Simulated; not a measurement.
# I(V) of Co(0001) / 2 layers graphene / Ni(111)

Wanted: I(V), the biased transmission and the potential profile of Co(0001) / 2 layers graphene / Ni(111).

Program: an electronic-structure code. Level of theory: plane-wave DFT, PBE+D3(BJ), PAW files, collinear spin; relaxation of a short slab with its lowest layers held; PAW set soft_1, in the first sound run; inputs show where later runs differ. Results are calculated unless marked as measured.

## 1. Set-up

The cell holds 12 atoms: 4 Co, 4 C and 4 Ni. Cell: a = 2.505 Å, b = 2.505 Å, c = 34.722 Å, α = 90.0°, β = 90.0°, γ = 120.0°. It derives from C and Co and Ni. Vacuum lies along c.

## 2. Relaxation of a short slab

The distances at the junction aren't known in advance. A short slab of four layers a side finds them cheaply; its lowest layers are held. D3(BJ) dispersion is added in case the barrier binds weakly; it also acts between the metal's atoms, where it tends to overbind.

Input file input.yaml:

```yaml
crystal:
  lattice:
    - [2.5054, 0.0, 0.0]
    - [-1.2527, 2.1697400466, 0.0]
    - [0.0, 0.0, 34.7218259316]
  atoms:
    - { symbol: Co, position: [0.3333333333, 0.6666666667, 0.1728019722], spin: 2.0 }
    - { symbol: Co, position: [0.0, 0.0, 0.2316885643], spin: 2.0 }
    - { symbol: Co, position: [0.3333333333, 0.6666666667, 0.2905751564], spin: 2.0 }
    - { symbol: Co, position: [0.0, 0.0, 0.3494617485], spin: 2.0 }
    - { symbol: C, position: [0.0, 0.0, 0.4099424387] }
    - { symbol: C, position: [0.3333333333, 0.6666666667, 0.4099424387] }
    - { symbol: C, position: [0.0, 0.0, 0.5064235399] }
    - { symbol: C, position: [0.6666666667, 0.3333333333, 0.5064235399] }
    - { symbol: Ni, position: [0.0, 0.0, 0.5669042302], spin: 1.0 }
    - { symbol: Ni, position: [0.3333333333, 0.6666666667, 0.6248685007], spin: 1.0 }
    - { symbol: Ni, position: [0.6666666667, 0.3333333333, 0.6828327712], spin: 1.0 }
    - { symbol: Ni, position: [0.0, 0.0, 0.7407970417], spin: 1.0 }
magnetization:
  spin_polarized: true
kpoints:
  mp_grid: { grid: [12, 12, 1] }
hamiltonian:
  xc: pbe
  dispersion: d3bj
  pseudopotentials: { kind: paw, paw: { folder: soft_1 } }
scf:
  occupations: { method: fermi_dirac, width: 0.1 }
relax:
  f_tol: 0.03
  max_steps: 80
  constraints: [{ sites: [0, 1] }]
output:
  write_potential: true
  write_density: true
  volumetric_format: npy
```

Started as:

```
$ dft run input.yaml --threads 8 --pin off --max-ram 15360MiB --backend cpu --events-out ev --progress --plain --runs-dir out
```

Numbers of over 12 decimals in the logs are rounded to 6 here.

The log of the run:

```text
Engine: dft, aarch64-unknown-linux-gnu
Pseudopotentials: kind: paw
Pseudopotential: Co, paw, valence charge 17, recommended cutoff 420 eV (normal), soft_1/Co.paw
Pseudopotential: C, paw, valence charge 4, recommended cutoff 420 eV (normal), soft_1/C.paw
Pseudopotential: Ni, paw, valence charge 18, recommended cutoff 420 eV (normal), soft_1/Ni.paw
Functional definition: PBE
  parameter kappa = 0.804
  parameter beta = 0.066725
  exchange = pbe_x(kappa = kappa, mu = beta*pi^2/3)
  correlation = pbe_c(beta = beta)
Crystal: 12 atoms, lattice volume = 188.750 Å³
Basis set: ecut = 420 eV, 3675 PW (Γ), exchange–correlation on 36×36×480 points (8 copies of the dense FFT grid, shifted against one another)
Bands: 101, of which v1, the nominal top of the filled ones, is band 78 counted from 1 (77 counted from 0)
Symmetry: 6 space group operations
Space group: P3m1 (ITA 156), of the structure as read, at distance tolerance 5.7e-5 Å
Magnetic group: BNS 156.49 (UNI 1279), of the structure as read, at distance tolerance 5.7e-5 Å
k-points: 19 of 144 (time reversal used)
Non-local potential: Co, projectors of the file, l = 0: 3, l = 1: 2, l = 2: 3, l = 3: 1
Non-local potential: C, projectors of the file, l = 0: 2, l = 1: 2, l = 2: 1
Non-local potential: Ni, projectors of the file, l = 0: 3, l = 1: 2, l = 2: 3, l = 3: 1
PAW form: soft (Blöchl's): semilocal exchange-correlation on the pseudo side does not see the compensation charge
PAW one-centre angular grid: Co, 590 points (default); XC on 64 Gauss nodes
PAW one-centre angular grid: C, 110 points (default); XC on 64 Gauss nodes
PAW one-centre angular grid: Ni, 590 points (default); XC on 64 Gauss nodes
Starting moments: Σ|m| = 12 μB on 8 of 12 sites
Initial wavefunctions: pseudopotential atomic-orbital guess
Functional: x = pbe(κ = 0.804, μ = 0.219515), c = pbe(β = 0.066725)
SCF iter   1: F=—  HF=-44864.512797 eV  |F-HF|=—  |Δ(HF+E_count)|=         —  Δρ=4.31e-2 (↑3.01e-2 ↓4.31e-2)  dr2=1.23e1  dr2_m=2.94e-1  M=10.886 μB ∫|m|=11.478 μB  β_m=0.30  ethr=3.10e-3  ⟨swp⟩=7.0  Hψ=15921  notcnv=0  defer=122
Mixer restart at iter 1: flushing history
preconditioner: auto → LDOS  [metal: Δε(μ)=0.010 eV  Ē_g=8.710 eV  σ=0.100 eV  W_gap=0.02  n_scr=28 (ndim 8)  ℏωp=25.9 eV  f_vac=0.342  D(μ)=11.14/eV (n_scr^D=138)]
spin=Collinear: LDOS preconditioning applied to the charge; magnetization (m = ρ↑ − ρ↓) channel mixes plain (no charge-response kernel on spin).
SCF iter   2: F=—  HF=-44863.539788 eV  |F-HF|=—  |Δ(HF+E_count)|=   9.73e-1  Δρ=2.43e-2 (↑2.43e-2 ↓2.03e-2)  dr2=5.86e0  dr2_m=1.69e-1  M=10.687 μB ∫|m|=11.426 μB  β_m=0.37  ethr=3.10e-3  ⟨swp⟩=2.4  Hψ=6491  notcnv=0  defer=276
SCF iter   3: F=—  HF=-44865.693896 eV  |F-HF|=—  |Δ(HF+E_count)|=    2.15e0  Δρ=1.48e-2 (↑1.48e-2 ↓1.24e-2)  dr2=3.89e0  dr2_m=6.62e-2  M=10.425 μB ∫|m|=11.317 μB  β_m=0.57  ethr=3.10e-3  ⟨swp⟩=2.0  Hψ=5287  notcnv=0  defer=276
SCF iter   4: F=—  HF=-44867.692639 eV  |F-HF|=—  |Δ(HF+E_count)|=    2.00e0  Δρ=1.38e-2 (↑7.30e-3 ↓1.38e-2)  dr2=1.71e0  dr2_m=7.40e-2  M=9.793 μB ∫|m|=10.945 μB  β_m=0.61  ethr=2.49e-3  ⟨swp⟩=2.1  Hψ=4878  notcnv=0  defer=303
SCF iter   5: F=—  HF=-44868.159566 eV  |F-HF|=—  |Δ(HF+E_count)|=   4.67e-1  Δρ=1.08e-2 (↑1.08e-2 ↓6.10e-3)  dr2=6.73e-1  dr2_m=5.37e-2  M=9.382 μB ∫|m|=10.645 μB  β_m=0.56  ethr=1.10e-3  ⟨swp⟩=2.2  Hψ=5778  notcnv=0  defer=303
SCF iter   6: F=—  HF=-44868.116939 eV  |F-HF|=—  |Δ(HF+E_count)|=   4.26e-2  Δρ=6.70e-3 (↑3.76e-3 ↓6.70e-3)  dr2=5.28e-2  dr2_m=3.47e-2  M=9.236 μB ∫|m|=10.507 μB  β_m=0.67  ethr=4.31e-4  ⟨swp⟩=2.5  Hψ=6301  notcnv=0  defer=331
SCF iter   7: F=—  HF=-44868.137749 eV  |F-HF|=—  |Δ(HF+E_count)|=         —  Δρ=5.50e-3 (↑5.50e-3 ↓5.42e-3)  dr2=1.20e-1  dr2_m=3.97e-2  M=9.026 μB ∫|m|=10.247 μB  β_m=0.67  ethr=3.39e-5  ⟨swp⟩=3.0  Hψ=8251  notcnv=0  defer=330
SCF iter   8: F=—  HF=-44868.126009 eV  |F-HF|=—  |Δ(HF+E_count)|=   1.17e-2  Δρ=2.07e-3 (↑2.07e-3 ↓1.81e-3)  dr2=1.95e-2  dr2_m=6.63e-4  M=9.006 μB ∫|m|=10.205 μB  β_m=0.59  ethr=3.39e-5  ⟨swp⟩=2.0  Hψ=5589  notcnv=0  defer=327
SCF iter   9: F=—  HF=-44868.121258 eV  |F-HF|=—  |Δ(HF+E_count)|=   4.75e-3  Δρ=6.23e-4 (↑3.54e-4 ↓6.23e-4)  dr2=5.89e-3  dr2_m=2.38e-4  M=8.987 μB ∫|m|=10.180 μB  β_m=0.56  ethr=1.25e-5  ⟨swp⟩=2.0  Hψ=5774  notcnv=0  defer=334
SCF iter  10: F=—  HF=-44868.121349 eV  |F-HF|=—  |Δ(HF+E_count)|=   9.10e-5  Δρ=4.78e-4 (↑4.78e-4 ↓3.80e-4)  dr2=1.82e-3  dr2_m=5.26e-5  M=8.987 μB ∫|m|=10.178 μB  β_m=0.45  ethr=3.78e-6  ⟨swp⟩=2.2  Hψ=5458  notcnv=0  defer=333
SCF iter  11: F=—  HF=-44868.121177 eV  |F-HF|=—  |Δ(HF+E_count)|=   1.72e-4  Δρ=2.00e-4 (↑1.24e-4 ↓2.00e-4)  dr2=9.40e-5  dr2_m=3.08e-5  M=8.988 μB ∫|m|=10.177 μB  β_m=0.52  ethr=1.17e-6  ⟨swp⟩=2.0  Hψ=5197  notcnv=0  defer=334
SCF iter  12: F=—  HF=-44869.740562 eV  |F-HF|=—  |Δ(HF+E_count)|=         —  Δρ=9.62e-2 (↑9.62e-2 ↓9.59e-2)  dr2=2.82e-2  dr2_m=1.60e1  M=4.341 μB ∫|m|=9.556 μB  β_m=1.00  ethr=6.02e-8  ⟨swp⟩=2.6  Hψ=5827  notcnv=0  defer=334
Mixer restart at iter 12: flushing history
SCF iter  13: F=—  HF=-44868.126514 eV  |F-HF|=—  |Δ(HF+E_count)|=    1.61e0  Δρ=1.10e-2 (↑8.62e-3 ↓1.10e-2)  dr2=1.63e-1  dr2_m=1.67e-1  M=4.150 μB ∫|m|=9.892 μB  β_m=0.52  ethr=3.21e-5  ⟨swp⟩=3.1  Hψ=8464  notcnv=0  defer=344
SCF iter  14: F=—  HF=-44868.125261 eV  |F-HF|=—  |Δ(HF+E_count)|=   1.25e-3  Δρ=8.20e-3 (↑8.20e-3 ↓4.02e-3)  dr2=1.92e-2  dr2_m=6.39e-2  M=4.152 μB ∫|m|=9.993 μB  β_m=0.76  ethr=3.21e-5  ⟨swp⟩=2.1  Hψ=7061  notcnv=0  defer=339
SCF iter  15: F=—  HF=-44868.158738 eV  |F-HF|=—  |Δ(HF+E_count)|=   3.35e-2  Δρ=7.66e-3 (↑2.45e-3 ↓7.66e-3)  dr2=2.84e-1  dr2_m=1.46e-2  M=4.107 μB ∫|m|=10.063 μB  β_m=0.63  ethr=1.23e-5  ⟨swp⟩=3.0  Hψ=8018  notcnv=0  defer=338  recentre
SCF iter  16: F=—  HF=-44868.121262 eV  |F-HF|=—  |Δ(HF+E_count)|=   3.75e-2  Δρ=1.88e-3 (↑1.88e-3 ↓6.53e-4)  dr2=3.01e-3  dr2_m=2.29e-3  M=4.123 μB ∫|m|=10.128 μB  β_m=0.54  ethr=1.23e-5  ⟨swp⟩=2.9  Hψ=8199  notcnv=0  defer=340
SCF iter  17: F=—  HF=-44868.120548 eV  |F-HF|=—  |Δ(HF+E_count)|=   7.14e-4  Δρ=3.00e-4 (↑3.00e-4 ↓1.20e-4)  dr2=1.51e-4  dr2_m=4.36e-5  M=4.118 μB ∫|m|=10.156 μB  β_m=0.53  ethr=1.93e-6  ⟨swp⟩=2.5  Hψ=6716  notcnv=0  defer=340
SCF iter  18: F=—  HF=-44868.120555 eV  |F-HF|=—  |Δ(HF+E_count)|=         —  Δρ=9.16e-5 (↑9.16e-5 ↓7.48e-5)  dr2=2.14e-5  dr2_m=1.01e-5  M=4.116 μB ∫|m|=10.160 μB  ethr=9.70e-8  ⟨swp⟩=2.7  Hψ=6266  notcnv=0  defer=340
Mixer restart at iter 18: flushing history
[...]
SCF iter   3: F=—  HF=-44868.187598 eV  |F-HF|=—  |Δ(HF+E_count)|=   4.14e-4  Δρ=6.39e-4 (↑6.07e-4 ↓6.39e-4)  dr2=1.87e-3  dr2_m=3.54e-4  M=8.908 μB ∫|m|=10.073 μB  β_m=0.52  ethr=1.50e-5  ⟨swp⟩=2.0  Hψ=4568  notcnv=0  defer=295
SCF iter   4: F=—  HF=-44868.187819 eV  |F-HF|=—  |Δ(HF+E_count)|=   2.21e-4  Δρ=4.00e-4 (↑3.84e-4 ↓4.00e-4)  dr2=4.51e-4  dr2_m=1.58e-4  M=8.910 μB ∫|m|=10.074 μB  β_m=0.57  ethr=1.20e-6  ⟨swp⟩=2.1  Hψ=5680  notcnv=0  defer=298
SCF iter   5: F=—  HF=-44868.187885 eV  |F-HF|=—  |Δ(HF+E_count)|=   6.62e-5  Δρ=2.54e-4 (↑2.15e-4 ↓2.54e-4)  dr2=1.86e-4  dr2_m=2.38e-5  M=8.909 μB ∫|m|=10.073 μB  β_m=0.50  ethr=2.89e-7  ⟨swp⟩=2.9  Hψ=7141  notcnv=0  defer=297
SCF iter   6: F=—  HF=-44868.187846 eV  |F-HF|=—  |Δ(HF+E_count)|=   3.95e-5  Δρ=8.28e-5 (↑3.74e-5 ↓8.28e-5)  dr2=3.37e-5  dr2_m=4.37e-6  M=8.909 μB ∫|m|=10.073 μB  β_m=0.48  ethr=1.19e-7  ⟨swp⟩=2.8  Hψ=6942  notcnv=0  defer=296
SCF iter   7: F=—  HF=-44868.187853 eV  |F-HF|=—  |Δ(HF+E_count)|=   7.54e-6  Δρ=3.46e-5 (↑3.46e-5 ↓1.49e-5)  dr2=1.25e-5  dr2_m=4.17e-7  M=8.909 μB ∫|m|=10.074 μB  β_m=0.44  ethr=2.16e-8  ⟨swp⟩=2.0  Hψ=5199  notcnv=0  defer=296
SCF iter   8: F=—  HF=-44868.187853 eV  |F-HF|=—  |Δ(HF+E_count)|=   3.75e-7  Δρ=1.20e-5 (↑1.20e-5 ↓1.17e-5)  dr2=1.10e-6  dr2_m=1.97e-7  M=8.910 μB ∫|m|=10.074 μB  β_m=0.61  ethr=8.01e-9  ⟨swp⟩=1.9  Hψ=4600  notcnv=0  defer=296
SCF iter   9: F=—  HF=-44868.187853 eV  |F-HF|=—  |Δ(HF+E_count)|=   3.94e-7  Δρ=9.09e-6 (↑9.09e-6 ↓7.71e-6)  dr2=7.02e-7  dr2_m=5.74e-8  M=8.910 μB ∫|m|=10.074 μB  β_m=0.51  ethr=7.07e-10  ⟨swp⟩=2.1  Hψ=5502  notcnv=0  defer=296
SCF iter  10: F=—  HF=-44868.187853 eV  |F-HF|=—  |Δ(HF+E_count)|=   3.37e-8  Δρ=2.71e-6 (↑1.99e-6 ↓2.71e-6)  dr2=8.56e-8  dr2_m=5.99e-9  M=8.910 μB ∫|m|=10.074 μB  β_m=0.51  ethr=4.50e-10  ⟨swp⟩=2.0  Hψ=5148  notcnv=0  defer=296
SCF iter  11: F=—  HF=-44868.187853 eV  |F-HF|=—  |Δ(HF+E_count)|=   2.32e-8  Δρ=4.96e-6 (↑2.29e-6 ↓4.96e-6)  dr2=3.69e-7  dr2_m=4.36e-9  M=8.910 μB ∫|m|=10.074 μB  β_m=0.45  ethr=5.49e-11  ⟨swp⟩=2.6  Hψ=5574  notcnv=0  defer=296
SCF iter  12: F=-44868.187853 eV  HF=-44868.187853 eV  |F-HF|=6.05e-8  |Δ(HF+E_count)|=   1.56e-9  Δρ=1.32e-6 (↑5.78e-7 ↓1.32e-6)  dr2=6.59e-8  dr2_m=3.53e-10  M=8.910 μB ∫|m|=10.074 μB  ethr=5.49e-11  ⟨swp⟩=7.9  Hψ=24681  notcnv=0
SCF 5 converged in 12 iterations: F = -44868.187853 eV  dr2 = 6.59e-8
relax step   5: F+E_penalty+E_count = -44868.18785322 eV  Δ(F+E_penalty+E_count) = -3.469e-4 eV  max|allowed force component| = 2.275e-2 eV/Å  Δτ_max = 0.0391 Å  (12 SCF iters, accepted)
NSCF: frozen V_eff on 19 k-points
the band table was solved once a step of the walk had ended and its energy, with any forces and stress, was formed, with the checks that follow a solve (20582 applications of the Hamiltonian). They found nothing against the state; the energy, forces and stress were not computed again (output.eigenvalues in the input reference)
WARN: The output density's exchange-correlation potential varies sharply where the density is thin. Do not read a vacuum level from v_tot or v_xc, or from such a field of the output density. On a cell that repeats whose density bears no net charge and no dipole along the vacuum's axis use v_es (v_loc + v_h of the components); under efield.dipole_correction with no amplitude use v_es + v_field, which holds any externa [...]
an SCF from ferrimagnetic starting moments (2.00, 2.00, 2.00, 2.00, 0.00, 0.00, 0.00, 0.00, 1.00, -1.00, -1.00, -1.00 Bohr magnetons, atom by atom) was not made, so that it is not known whether that order lies lower: the deck asks for what bars it, or types moments that do (magnetization.spin_polarized, in the input reference, names some of the keys), or the run goes by scf.lower_state_search: light, the default, which as a rule tries one only behind a close that has lost an order of both signs, or on which an open d or half-filled 4f shell of a PAW file has lost a moment that was set nearer to Hund's than to what is left; [rest of the remark cut]
SCF converged after 12 iterations
Magnetization: 8.9096 μB (82.4548 up, 73.5452 down)
Absolute magnetization: 10.0846 μB (∫|ρ↑−ρ↓|, with the PAW one-centre terms)
Spin contamination: 0.1908 ħ² per cell (⟨S²⟩ above its minimum at these occupations)
Per-site moments (μB) at R_I (Å): [(1.802273, 1.033141), (1.738917, 1.018821), (1.676332, 0.994242), (1.528415, 0.865457), (-0.032314, 0.596742), (0.031037, 0.596742), (-0.011237, 0.596679), (0.017916, 0.596679), (0.523960, 0.867349), (0.649037, 1.012064), (0.701025, 1.012064), (0.698420, 1.013374)]
Free energy (F): -44868.187853 eV
Harris-Foulkes:  -44868.187853 eV  (|F-HF|=6.05e-8)
Internal energy: -44867.824879 eV  (E = F + TS)
E sigma→0 (E₀):  -44868.006366 eV
Entropy (-TS):   -0.362975 eV (-30.248 meV/atom)
Fermi energy:    8.209674 eV
--- Per-component energies (eV) ---
  E_band       = -3571.051496
  E_kinetic    = 2877.335521
  E_local      = -304532.639104  (includes V_loc(G=0)·N_el)
  E_nonlocal   = 1366.678906
  E_hartree    = 151327.527236
  E_xc         = -1005.695963
  E_vxc        = -1285.368351  (∫ρ·V_xc dr)
  E_paw        = -13317.896282  (= ΣΔE_a)
  E_vpaw       = -4652.108561  (= ΣTr[D̂ρ^β])
  E_aug_tail   = 0.003533  (compensation charges beyond the density's cutoff)
  E_ewald      = 118420.435246
  E_disp       = -3.573971  (pairwise vdW)
  E_smearing   = -0.362975  (= −TS)
  E_closure    = -0.000000  (closes the sum)
  Σ components = -44868.187853   (vs F -44868.187853, Δ=0.00e0)
--- Forces (eV/Å), atoms counted from 1 ---
  atom   1  Co     0.00000000     0.00000000     0.57369407
  atom   2  Co     0.00000000     0.00000000    -0.57186561
  atom   3  Co    -0.00000000    -0.00000000     0.00203674
  atom   4  Co    -0.00000000    -0.00000000     0.02275209
  atom   5  C      0.00000000    -0.00000000    -0.01791598
  atom   6  C      0.00000000     0.00000000    -0.01023976
  atom   7  C      0.00000000     0.00000000     0.00993017
  atom   8  C     -0.00000000    -0.00000000     0.00622617
  atom   9  Ni     0.00000000     0.00000000    -0.01470401
  atom  10  Ni     0.00000000    -0.00000000    -0.00069888
  atom  11  Ni    -0.00000000    -0.00000000    -0.00057805
  atom  12  Ni    -0.00000000     0.00000000     0.00133131
  max |Σ_I F_I| component: 3.17e-5 eV/Å
--- Band table (eV; the first three rows and the last of 38) ---
  k-point 0 ↑: bands = [... 74 lower, 6.9049, 6.9049, 6.9833, 6.9833, 7.1194, 7.1194, 7.2802, 7.2802, ... 19 higher]
  k-point 1 ↑: bands = [... 74 lower, 6.8193, 6.8256, 6.9112, 6.9985, 7.0254, 7.0974, 7.1175, 7.3018, ... 19 higher]
  k-point 2 ↑: bands = [... 74 lower, 6.7101, 6.7652, 6.7727, 6.9864, 7.0555, 7.1126, 7.1431, 7.3361, ... 19 higher]
  k-point 18 ↓: bands = [... 74 lower, 8.4165, 8.7350, 8.7894, 8.9419, 8.9544, 9.1626, 9.1979, 9.4972, ... 19 higher]
--- Relaxed structure (5 steps of the walk, 5 accepted, 0 SCFs on fresh bases) ---
  F+E_penalty+E_count = -44868.18785322 eV   max|allowed force component| = 2.275e-2 eV/Å
  atoms:
    - { symbol: Co, position: [0.333333, 0.666667, 0.1728019722] }
    - { symbol: Co, position: [-1.2335811384544452e-17, -1.850371707520109e-17, 0.231689] }
    - { symbol: Co, position: [0.333333, 0.666667, 0.289346] }
    - { symbol: Co, position: [-1.2335811384544455e-17, -1.8503717075201097e-17, 0.344873] }
    - { symbol: C, position: [-1.2335811384544455e-17, -1.85037170752011e-17, 0.405298] }
    - { symbol: C, position: [0.333333, 0.666667, 0.404688] }
    - { symbol: C, position: [-1.233581138454444e-17, -1.8503717075201066e-17, 0.498486] }
    - { symbol: C, position: [0.666667, 0.333333, 0.498495] }
    - { symbol: Ni, position: [-1.2335811384544432e-17, -1.8503717075201054e-17, 0.559044] }
    - { symbol: Ni, position: [0.333333, 0.666667, 0.616279] }
    - { symbol: Ni, position: [0.666667, 0.333333, 0.673353] }
    - { symbol: Ni, position: [-1.2335811384544433e-17, -1.850371707520106e-17, 0.730541] }
```

Run time: 92 s. Hardware: 8 threads of Arm Neoverse V1, shared host; peak memory 1.6 GiB.

The steps of the relaxation:

| step | energy less that of the first step (eV) | largest force component (eV/Å) |
| --- | --- | --- |
| 1 | 0.0000 | 0.6964 |
| 2 | -0.0450 | 0.3806 |
| 3 | -0.0649 | 0.1219 |
| 4 | -0.0663 | 0.0544 |
| 5 | -0.0667 | 0.0228 |

Forces are held to the 6 operations that the run works with; a distortion that breaks them can't arise in this run.

The atoms that moved most (Å):

| atom | dx | dy | dz | length |
| --- | --- | --- | --- | --- |
| Ni12 | 0.000 | 0.000 | -0.356 | 0.356 |
| Ni11 | 0.000 | 0.000 | -0.329 | 0.329 |
| Ni10 | 0.000 | 0.000 | -0.298 | 0.298 |
| C7 | 0.000 | 0.000 | -0.276 | 0.276 |
| C8 | 0.000 | 0.000 | -0.275 | 0.275 |
| Ni9 | 0.000 | 0.000 | -0.273 | 0.273 |
| C6 | 0.000 | 0.000 | -0.182 | 0.182 |
| C5 | 0.000 | 0.000 | -0.161 | 0.161 |

This step gave:

```yaml
free_energy: -44868.1879 eV
energy_at_zero_smearing: -44868.0064 eV
fermi_energy: 8.210 eV
magnetization: 8.910 μB
absolute_magnetization: 10.08 μB
```

The largest force component on a free atom ends at 0.023 eV/Å, under the tolerance of 0.03, after 5 steps.

[end of part 1 of 3]

[Logs are printed without paths, hosts, clocks, repeated set-up lines and the standing remarks that a program may print on its own settings, such as how far it seeks lower states.]

[Hosts, paths, dates, database ids (printed as entryN), source tags and the programs' standing remarks are cut or masked in the printed files.]
